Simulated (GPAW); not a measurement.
**BO (GaSe-type monolayer): G0W0 with GPAW, start to end**

How does a plane-wave GW calculation on BO (GaSe-type monolayer) run from the first input to the gap?

Program: GPAW 26.7.0. Level of theory: LDA and many-body steps on it, plane waves. Results are calculated unless marked as measured.

**1. Set-up**

The cell holds 4 atoms: 2 B and 2 O. Its edges and angles: a = 2.171 Å, b = 2.171 Å, c = 13.800 Å, α = 90.0°, β = 90.0°, γ = 120.0°. Vacuum lies along c.

Coordinates:

```cif
data_structure
_symmetry_space_group_name_H-M 'P 1'
_symmetry_Int_Tables_number 1
_cell_length_a 2.1709
_cell_length_b 2.1709
_cell_length_c 13.8000
_cell_angle_alpha 90.000
_cell_angle_beta 90.000
_cell_angle_gamma 120.000
_cell_volume 56.32
loop_
_atom_site_label
_atom_site_type_symbol
_atom_site_fract_x
_atom_site_fract_y
_atom_site_fract_z
_atom_site_occupancy
B1 B 0.33333 0.66667 0.56087 1
B2 B 0.33333 0.66667 0.43913 1
O3 O 0.66667 0.33333 0.60269 1
O4 O 0.66667 0.33333 0.39731 1
```

The start is a generated structure, not a measured one.

**2. Relaxation**

This step: GPAW 26.7.0; DFT, LDA, plane waves, PAW.

Gaps follow bond lengths, so the structure is brought to rest first.

File run.py:

```python
import json
import numpy as np
from gpaw.mpi import world
from ase import Atoms
from ase.constraints import FixSymmetry
from ase.filters import FrechetCellFilter
from ase.optimize import BFGS
from gpaw import GPAW, PW, FermiDirac

atoms = Atoms(['B', 'B', 'O', 'O'],
    cell=[[2.1709200000, 0.0000000000, 0.0000000000],
      [-1.0854600000, 1.8800718696, 0.0000000000],
      [0.0000000000, 0.0000000000, 13.8000000000]],
    scaled_positions=[[0.3333333333, 0.6666666667, 0.5608695652],
      [0.3333333333, 0.6666666667, 0.4391304348],
      [0.6666666667, 0.3333333333, 0.6026869566],
      [0.6666666667, 0.3333333333, 0.3973130434]],
    pbc=(True, True, False))
atoms.set_constraint(FixSymmetry(atoms))
atoms.calc = GPAW(mode=PW(700),
    xc='LDA',
    kpts={'size': (15, 15, 1), 'gamma': True},
    occupations=FermiDirac(0.02),
    convergence={'density': 1e-5},
    txt='relax.txt')
steps = []
opt = BFGS(FrechetCellFilter(atoms, mask=[1, 1, 0, 0, 0, 1]), logfile='bfgs.log')
opt.attach(lambda: steps.append([atoms.get_potential_energy(), atoms.cell[:], atoms.positions.copy(), atoms.get_forces()]))
converged = opt.run(fmax=0.03, steps=50)
res = {'converged': bool(converged), 'steps': steps, 'cell': atoms.cell[:], 'frac': atoms.get_scaled_positions()}

if world.rank == 0:
    with open('result.json', 'w') as f:
        json.dump(res, f, default=lambda x: x.tolist())
```

Launch:

```console
mpirun -n 8 gpaw python run.py
```

The program printed:

```text
Step     Time          Energy          fmax
BFGS:    0       -32.218440        5.131968
BFGS:    1       -32.951659        3.766790
BFGS:    2       -34.042068        1.242374
[...]
BFGS:    8       -34.269783        0.030089
BFGS:    9       -34.269760        0.003751
```

Wall time 28 s (8 MPI ranks of Intel Xeon Platinum 8488C (Sapphire Rapids), shared host); peak memory 1.5 GiB.

Relaxation path:

```
step  energy less that of the first step (eV)  largest force (eV/Å)
   1                                   0.0000                2.2349
   2                                  -0.7332                1.4335
   3                                  -1.8236                0.9216
   4                                  -2.0010                0.7142
   5                                  -2.0238                0.4861
   6                                  -2.0378                0.3327
   7                                  -2.0484                0.3211
   8                                  -2.0512                0.1437
   9                                  -2.0513                0.0301
  10                                  -2.0513                0.0038
```

The atoms that moved most (Å):

```
atom     dx     dy      dz  length
  B1  0.000  0.000   0.041   0.041
  B2  0.000  0.000  -0.041   0.041
  O4  0.000  0.000  -0.027   0.027
  O3  0.000  0.000   0.027   0.027
```

Final coordinates:

```xyz
4
Lattice="2.4044 0.0000 0.0000 -1.2022 2.0823 0.0000 0.0000 0.0000 13.8000" Properties=species:S:1:pos:R:3
B     0.0000    1.3882    7.7810
B     0.0000    1.3882    6.0190
O     1.2022    0.6941    8.3442
O     1.2022    0.6941    5.4558
```

**3. Ground state**

The ground-state density comes first.

File run.py:

```python
import json
import numpy as np
from gpaw.mpi import world
from ase import Atoms
from gpaw import GPAW, PW, FermiDirac

atoms = Atoms(['B', 'B', 'O', 'O'],
    cell=[[2.4044034893, 0.0000000000, 0.0000000000],
      [-1.2022017447, 2.0822745027, 0.0000000000],
      [0.0000000000, 0.0000000000, 13.8000000000]],
    scaled_positions=[[0.3333333333, 0.6666666667, 0.5638393032],
      [0.3333333333, 0.6666666667, 0.4361606968],
      [0.6666666667, 0.3333333333, 0.6046532936],
      [0.6666666667, 0.3333333333, 0.3953467064]],
    pbc=(True, True, False))
calc = GPAW(mode=PW(600),
    xc='LDA',
    kpts={'size': (15, 15, 1), 'gamma': True},
    occupations=FermiDirac(0.001),
    nbands=-8,
    convergence={'density': 1e-6, 'bands': -3},
    maxiter=100,
    txt='gs.txt')
atoms.calc = calc
res = {'energy': atoms.get_potential_energy()}
kpts = calc.get_ibz_k_points()
res['kpts'] = kpts
res['eigenvalues'] = [calc.get_eigenvalues(kpt=k) for k in range(len(kpts))]
res['n_electrons'] = calc.get_number_of_electrons()
calc.write('gs.gpw')

if world.rank == 0:
    with open('result.json', 'w') as f:
        json.dump(res, f, default=lambda x: x.tolist())
```

Launch:

```console
mpirun -n 8 gpaw python run.py
```

The program printed:

```text
__  _  _
 | _ |_)|_||  |
 |__||  | ||/\| - 26.7.0

Input parameters:
  mode=PW(ecut=600.0),
  convergence={'density': 1e-06, 'bands': -3},
  kpts=MonkhorstPack(size=(15, 15, 1), gamma=True),
  maxiter=100,
  nbands=-8,
  occupations=Occupations(name='fermi-dirac', width=0.001, fixmagmom=False),
  xc=XC(name='LDA')
  [... matrices ...]
Diagonalizing LCAO Hamiltonian
Converting LCAO to pw mode

        B O

        B
          O

Atoms  # Å, Bohr magnetons
|   | symbol |         x |        y |        z |    initial magnetic moments |
| 0 |      B | -0.000000 | 1.388183 | 7.780982 | ( 0.0000,  0.0000,  0.0000) |
| 1 |      B | -0.000000 | 1.388183 | 6.019018 | ( 0.0000,  0.0000,  0.0000) |
| 2 |      O |  1.202202 | 0.694092 | 8.344215 | ( 0.0000,  0.0000,  0.0000) |
| 3 |      O |  1.202202 | 0.694092 | 5.455785 | ( 0.0000,  0.0000,  0.0000) |

Unit cell  # Å
| periodic |         x |        y |         z |   lengths |     angles |
|      yes |  2.404403 | 0.000000 |  0.000000 |  2.404403 |  90.000000 |
|      yes | -1.202202 | 2.082275 |  0.000000 |  2.404403 |  90.000000 |
|       no |  0.000000 | 0.000000 | 13.800000 | 13.800000 | 120.000000 |

Number of symmetries: 12
Symmetry operations  # r_c * U_cc + t_c -> r_c
|    | kind |            matrix            |
|  0 |  σ   |  1, 1, 0,  0,-1, 0,  0, 0, 1 |
|  1 |  C2  |  1, 1, 0,  0,-1, 0,  0, 0,-1 |
|  2 |  E   |  1, 0, 0,  0, 1, 0,  0, 0, 1 |
|  3 |  σ   |  1, 0, 0,  0, 1, 0,  0, 0,-1 |
|  4 |  C3  |  0, 1, 0, -1,-1, 0,  0, 0, 1 |
|  5 |  S3  |  0, 1, 0, -1,-1, 0,  0, 0,-1 |
|  6 |  σ   |  0,-1, 0, -1, 0, 0,  0, 0, 1 |
|  7 |  C2  |  0,-1, 0, -1, 0, 0,  0, 0,-1 |
|  8 |  σ   | -1, 0, 0,  1, 1, 0,  0, 0, 1 |
|  9 |  C2  | -1, 0, 0,  1, 1, 0,  0, 0,-1 |
| 10 |  C3  | -1,-1, 0,  1, 0, 0,  0, 0, 1 |
| 11 |  S3  | -1,-1, 0,  1, 0, 0,  0, 0,-1 |

BZ-sampling:
  Number of BZ points: 225
  Number of IBZ points: 27

  Monkhorst-Pack size: [15, 15, 1]
  Monkhorst-Pack shift: [0, 0, 0]

K-points  # in reciprocal-cell coordinates
|     |                                coordinates |     weight |
|   0 | (  0.00000000,   0.00000000,   0.00000000) | 0.00444444 |
|   1 | (  0.06666667,   0.00000000,   0.00000000) | 0.02666667 |
|   2 | (  0.13333333,  -0.06666667,   0.00000000) | 0.02666667 |
|   3 | (  0.13333333,   0.00000000,   0.00000000) | 0.02666667 |
|   4 | (  0.20000000,  -0.06666667,   0.00000000) | 0.05333333 |
|   5 | (  0.20000000,   0.00000000,   0.00000000) | 0.02666667 |
|   6 | (  0.26666667,  -0.13333333,   0.00000000) | 0.02666667 |
|   7 | (  0.26666667,  -0.06666667,   0.00000000) | 0.05333333 |
|   8 | (  0.26666667,   0.00000000,   0.00000000) | 0.02666667 |
|   9 | (  0.33333333,  -0.13333333,   0.00000000) | 0.05333333 |
| ... |                                            |            |
|  26 | (  0.46666667,   0.46666667,   0.00000000) | 0.02666667 |

Plane wave coefficients: 2326
Cutoff: 600.0 eV

Spin-components: 1 (collinear spins)
Bands:           17
Projectors:      20
Spin-degeneracy: 2
Datatype:        complex128

  Storage: CPU
  Wave functions: 17_060_112 bytes (2_132_514 per core)
  Projectors: 23_081_328 bytes (2_885_166 per core)
  [... matrices ...]
Parallelization:
  kpt:    4
  domain: 2
  band:   1

Density:
  Valence electrons: 18.0
  Components: 1
  Grid points: [14 14 80]
  Charge: 0.0  # |e|

Potential:
  Grid points: [14 14 80]

species:
  B:
    name:    Boron
    Z:       5.0
    valence: 3
    core:    2
    charge:  0.0  # [|e|]
    compensation charges:
      type: gauss
      rc: 0.20  # [Å]
      lmax: 2
    cutoffs:
      filter: 1.14  # [Å]
      core: 1.42  # [Å]
    projectors
    | kind |    occ | energy [eV] | rcut [Å] |
    |   2s |  2.000 |      -9.383 |    0.635 |
    |   2p |  1.000 |      -3.714 |    0.635 |
    |    s |        |      17.828 |    0.635 |
    |    p |        |      23.498 |    0.635 |
    |    d |        |       0.000 |    0.635 |

    Using partial waves for B as LCAO basis

  O:
    name:    Oxygen
    Z:       8.0
    valence: 6
    core:    2
    charge:  0.0  # [|e|]
    compensation charges:
      type: gauss
      rc: 0.21  # [Å]
      lmax: 2
    cutoffs:
      filter: 1.17  # [Å]
      core: 0.83  # [Å]
    projectors
    | kind |    occ | energy [eV] | rcut [Å] |
    |   2s |  2.000 |     -23.752 |    0.688 |
    |   2p |  4.000 |      -9.195 |    0.598 |
    |    s |        |       3.459 |    0.688 |
    |    p |        |      18.016 |    0.598 |
    |    d |        |       0.000 |    0.619 |

    Using partial waves for O as LCAO basis

Reference energy: -5381.044705  # eV

eigensolver:
  PPCG
  Converge bands: -3
  niter=2

density mixing:
  MSR1-Mixer
  Pratt-step length: 0.05
  Maximum mixing coefficient: 0.75
  Old densities: 10
  SVD Regularization: 0.005
  Good broyden scale: 1.0
  Trust region scale: 1.0
  Backstep threshold: 4.0
  History deletion threshold: 6.0
  Fourier metric: weight=20.0, sigma=0.015

occupation numbers:
  Fermi-Dirac:
    width: 0.0010  # eV

poisson solver:
  ecut: 4800.0  # eV

xc functional:
  name: None

Initialization done in: 1.987 s

convergence criteria:
- Maximum integral of absolute [dens]ity change: 1e-06 electrons / valence electron
- Maximum [total energy] change in last 3 cyles: 0.0005 eV / valence electron
- Maximum integral of absolute [eigenst]ate change: 4e-08 eV^2 / valence electron
maximum number of iterations: 100

SCF iterations
|iter     |     time |      energy | eigst |  dens |
|iter:   1|  |  -35.500339 | +0.98 |       |
|iter:   2|  |  -35.253513 | +0.01 | -0.84 |
|iter:   3|  |  -34.155823 | +0.03 | -0.88 |
|iter:   4|  |  -34.117287 | -0.65 | -1.44 |
|iter:   5|  |  -34.115532 | -1.69 | -1.97 |
|iter:   6|  |  -34.115486c| -2.40 | -2.62 |
|iter:   7|  |  -34.115485c| -3.07 | -3.01 |
|iter:   8|  |  -34.115485c| -3.97 | -3.93 |
|iter:   9|  |  -34.115485c| -4.66 | -4.52 |
|iter:  10|  |  -34.115485c| -5.26 | -5.37 |
|iter:  11|  |  -34.115485c| -5.79 | -6.16c|
|iter:  12|  |  -34.115485c| -6.42 | -6.97c|
|iter:  13|  |  -34.115485c| -6.93 | -7.65c|
|iter:  14|  |  -34.115485c| -7.49c| -8.45c|

Converged in 14 steps
SCF loop duration: 2.608 s (0.186 s/step)
Energy contributions relative to reference atoms: (reference = -5381.044705)
  [... matrices ...]
Energy contributions:
  Kinetic:          36.044919
  Coulomb:         -33.489691
  Zero:              0.295389
  External:          0.000000
  Xc:              -36.966102
  Entropy:          -0.000000
  Spinorbit:         0.000000
  ----------------------------
  Free energy:     -34.115485
  Extrapolated:    -34.115485

dipole moment: (-0.870468, 0.502568, 0.000015)  # |e|*Ang

Fermi level: 0.135
Eigenvalues  # (at kpt = [0.000, 0.000, 0.000])
| band index |      eig [eV] | occ [0-2] |
|          0 |       -24.517 |     2.000 |
|          1 |       -23.968 |     2.000 |
|          2 |       -11.253 |     2.000 |
|          3 |        -6.862 |     2.000 |
|          4 |        -4.994 |     2.000 |
|          5 |        -4.994 |     2.000 |
|          6 |        -4.807 |     2.000 |
|          7 |        -4.807 |     2.000 |
|          8 |        -1.595 |     2.000 |
|          9 |         5.068 |     0.000 |
|         10 |         5.242 |     0.000 |
|         11 |         7.071 |     0.000 |
|         12 |         7.851 |     0.000 |
|         13 |         7.996 |     0.000 |
|         14 |         7.996 |     0.000 |
|         15 |         8.255 |     0.000 |
|         16 |        10.250 |     0.000 |

Gap: 4.925 eV
Transition (v -> c):
  (s=0, k=6, n=8, [0.27, -0.13, 0.00]) -> (s=0, k=12, n=9, [0.33, 0.33, 0.00])
Direct/indirect transitions are different
Direct gap: 6.048 eV
Transition at: (s=0, k=11, n=8, [0.33, 0.00, 0.00])
vacuum-level: 5.573  # V
# Writing to gs.gpw (mode='')
  [... matrices ...]
```

Wall time 6.8 s (8 MPI ranks); peak memory 1.2 GiB.

This step gave:

```
total energy               : -34.12 eV
gap                        : 4.925 eV
k of the valence top       : 0.2667, -0.1333, 0
k of the conduction bottom : 0.3333, 0.3333, 0
least direct gap           : 6.048 eV
```

The gap is indirect, with the least direct gap 1.12 eV higher.

**4. Bands along the symmetry lines**

Levels along a band path, at the cheap level, show where the edges lie and whether the meshes to come will hold them.

File run.py:

```python
import json
import numpy as np
from gpaw.mpi import world
from gpaw import GPAW

path = [[0.000000, 0.000000, 0.000000],
    [0.062500, 0.000000, 0.000000],
    [0.125000, 0.000000, 0.000000],
    [0.187500, 0.000000, 0.000000],
    [0.250000, 0.000000, 0.000000],
    [0.312500, 0.000000, 0.000000],
    [0.375000, 0.000000, 0.000000],
    [0.437500, 0.000000, 0.000000],
    [0.500000, 0.000000, 0.000000],
    [0.479167, 0.041667, 0.000000],
    [0.458333, 0.083333, 0.000000],
    [0.437500, 0.125000, 0.000000],
    [0.416667, 0.166667, 0.000000],
    [0.395833, 0.208333, 0.000000],
    [0.375000, 0.250000, 0.000000],
    [0.354167, 0.291667, 0.000000],
    [0.333333, 0.333333, 0.000000],
    [0.291667, 0.291667, 0.000000],
    [0.250000, 0.250000, 0.000000],
    [0.208333, 0.208333, 0.000000],
    [0.166667, 0.166667, 0.000000],
    [0.125000, 0.125000, 0.000000],
    [0.083333, 0.083333, 0.000000],
    [0.041667, 0.041667, 0.000000],
    [0.000000, 0.000000, 0.000000]]
calc = GPAW('gs.gpw').fixed_density(kpts=path,
    symmetry='off',
    nbands=19,
    convergence={'bands': 15},
    txt='bands.txt')
res = {}
kpts = calc.get_ibz_k_points()
res['kpts'] = kpts
res['eigenvalues'] = [calc.get_eigenvalues(kpt=k) for k in range(len(kpts))]
res['n_electrons'] = calc.get_number_of_electrons()

if world.rank == 0:
    with open('result.json', 'w') as f:
        json.dump(res, f, default=lambda x: x.tolist())
```

Launch:

```console
mpirun -n 8 gpaw python run.py
```

The program printed:

```text
Diagonalizing LCAO Hamiltonian
Converting LCAO to pw mode
convergence criteria:
- Maximum integral of absolute [eigenst]ate change: 4e-08 eV^2 / valence electron
maximum number of iterations: 100

SCF iterations
|iter     |     time |      energy | eigst |  dens |
|iter:   1|  |             | +1.12 |       |
|iter:   2|  |             | +0.43 |       |
|iter:   3|  |             | -0.23 |       |
[...]
|iter:  12|  |             | -6.79 |       |
|iter:  13|  |             | -7.16 |       |
|iter:  14|  |             | -7.47c|       |
SCF steps: 14
  __  _  _
 | _ |_)|_||  |
 |__||  | ||/\| - 26.7.0

Input parameters:
  mode=PW(ecut=600.0),
  convergence={'bands': 15},
  gpts=array([14, 14, 80]),
  kpts=KPoints(kpts=array([[0.      , 0.      , 0.      ],
         [0.0625  , 0.      , 0.      ],
         [0.125   , 0.      , 0.      ],
         [0.1875  , 0.      , 0.      ],
[...]
[0.479167, 0.041667, 0.      ],
         [0.458333, 0.083333, 0.      ],
[...]
[0.416667, 0.166667, 0.      ],
[...]
[0.25    , 0.25    , 0.      ],
[...]
[0.125   , 0.125   , 0.      ],
         [0.083333, 0.083333, 0.      ],
         [0.041667, 0.041667, 0.      ],
         [0.      , 0.      , 0.      ]])),
  maxiter=100,
  nbands=19,
  occupations=Occupations(name='fermi-dirac', width=0.001, fixmagmom=False),
  parallel={},
  symmetry=Symmetry(point_group=False, time_reversal=False),
  xc=XC(name='LDA')
  [... matrices ...]
timing:  # [seconds]
  Total: 0.033  # ━━━━━━━━━━━━━━━━━━━━━━━━━━━━━━━━━━━━━━━━━━━━━━━━━━━━━━━━━━━
```

The job ended after 5.9 s (8 MPI ranks; peak memory 1.3 GiB; 45 s of CPU time).

Numbers from this step:

* gap: 4.912 eV
* k of the valence top: 0.125, 0.125, 0
* k of the conduction bottom: 0.5, 0, 0
* least direct gap: 6.097 eV

The gap is 4.912 eV, −0.013 eV from the run before at this level.

Electronic bands along the path, in eV, zero at the top of the highest filled band:

```
  point  band 6  band 7  band 8  band 9  band 10  band 11  band 12  band 13
      Γ   -3.73   -3.54   -3.54   -0.33     6.33     6.51     8.34     9.12
halfway   -5.07   -4.77   -4.66   -0.05     6.49     8.29     8.45     9.58
      M   -5.75   -5.47   -3.64   -1.77     4.91     7.94    11.28    11.62
halfway   -7.22   -5.14   -3.53   -1.57     5.38     9.76     9.95    12.60
      K   -9.35   -4.65   -3.40   -1.49     4.92     9.90    11.76    12.43
halfway   -6.00   -5.73   -4.37   -0.11     7.17     8.58     9.04     9.78
      Γ   -3.73   -3.54   -3.54   -0.33     6.33     6.51     8.34     9.12
```

**5. Empty states on the mesh, 15×15×1 mesh, 166 bands**

The sums over transitions need many empty states on a uniform mesh; this step solves for them.

File run.py:

```python
import json
import numpy as np
from gpaw.mpi import world
from gpaw import GPAW

calc = GPAW('gs.gpw').fixed_density(kpts={'size': (15, 15, 1), 'gamma': True},
    parallel={'domain': 1, 'band': 1},
    txt='nscf.txt')
calc.diagonalize_full_hamiltonian(nbands=166)
calc.write('full.gpw', mode='all')
res = {}
kpts = calc.get_ibz_k_points()
res['kpts'] = kpts
res['eigenvalues'] = [calc.get_eigenvalues(kpt=k) for k in range(len(kpts))]
res['n_electrons'] = calc.get_number_of_electrons()

if world.rank == 0:
    with open('result.json', 'w') as f:
        json.dump(res, f, default=lambda x: x.tolist())
```

Launch:

```console
mpirun -n 8 gpaw python run.py
```

The program printed:

```text
Diagonalizing LCAO Hamiltonian
Converting LCAO to pw mode
convergence criteria:
- Maximum integral of absolute [eigenst]ate change: 4e-08 eV^2 / valence electron
maximum number of iterations: 100

SCF iterations
|iter     |     time |      energy | eigst |  dens |
|iter:   1|  |             | +1.08 |       |
|iter:   2|  |             | +0.38 |       |
|iter:   3|  |             | -0.13 |       |
[...]
|iter:  18|  |             | -7.09 |       |
|iter:  19|  |             | -7.28 |       |
|iter:  20|  |             | -7.49c|       |
SCF steps: 20
  __  _  _
 | _ |_)|_||  |
 |__||  | ||/\| - 26.7.0

Input parameters:
  mode=PW(ecut=600.0),
  convergence={'density': 1e-06, 'bands': -3},
  gpts=array([14, 14, 80]),
  kpts=MonkhorstPack(size=(15, 15, 1), gamma=True),
  maxiter=100,
  nbands=17,
  occupations=Occupations(name='fermi-dirac', width=0.001, fixmagmom=False),
  parallel={'domain': 1, 'band': 1},
  xc=XC(name='LDA')
Matrix size: 2323x2323
# Writing to full.gpw (mode='all')
  [... matrices ...]

timing:  # [seconds]
  Total: 27.936  # ━━━━━━━━━━━━━━━━━━━━━━━━━━━━━━━━━━━━━━━━━━━━━━━━━━━━━━━━━━
```

The job ended after 35 s (8 MPI ranks; peak memory 4.7 GiB; 4.6 min of CPU time).

Numbers from this step:

```yaml
gap: 4.925 eV
k_of_the_valence_top: 0.2667, -0.1333, 0
k_of_the_conduction_bottom: 0.3333, 0.3333, 0
least_direct_gap: 6.048 eV
k_points_computed: 27
lowest_point_of_the_top_converged_band_above_the_valence_top: 94.0232 eV
```

On this mesh the gap is 4.925 eV.

[end of part 1 of 2]

[Paths, hosts, dates, memory and timing lines, banners, echoed tables and standing remarks are left out of the program output.]

[Logs are printed without paths, hosts, clocks, repeated set-up lines and the standing remarks that a program may print on its own settings, such as how far it seeks lower states.]

[Runs of the session that timed out or met a known fault of the program may be left out.]

[Hosts, paths, dates, database ids (printed as entryN), source tags and the programs' standing remarks are cut or masked in the printed files.]
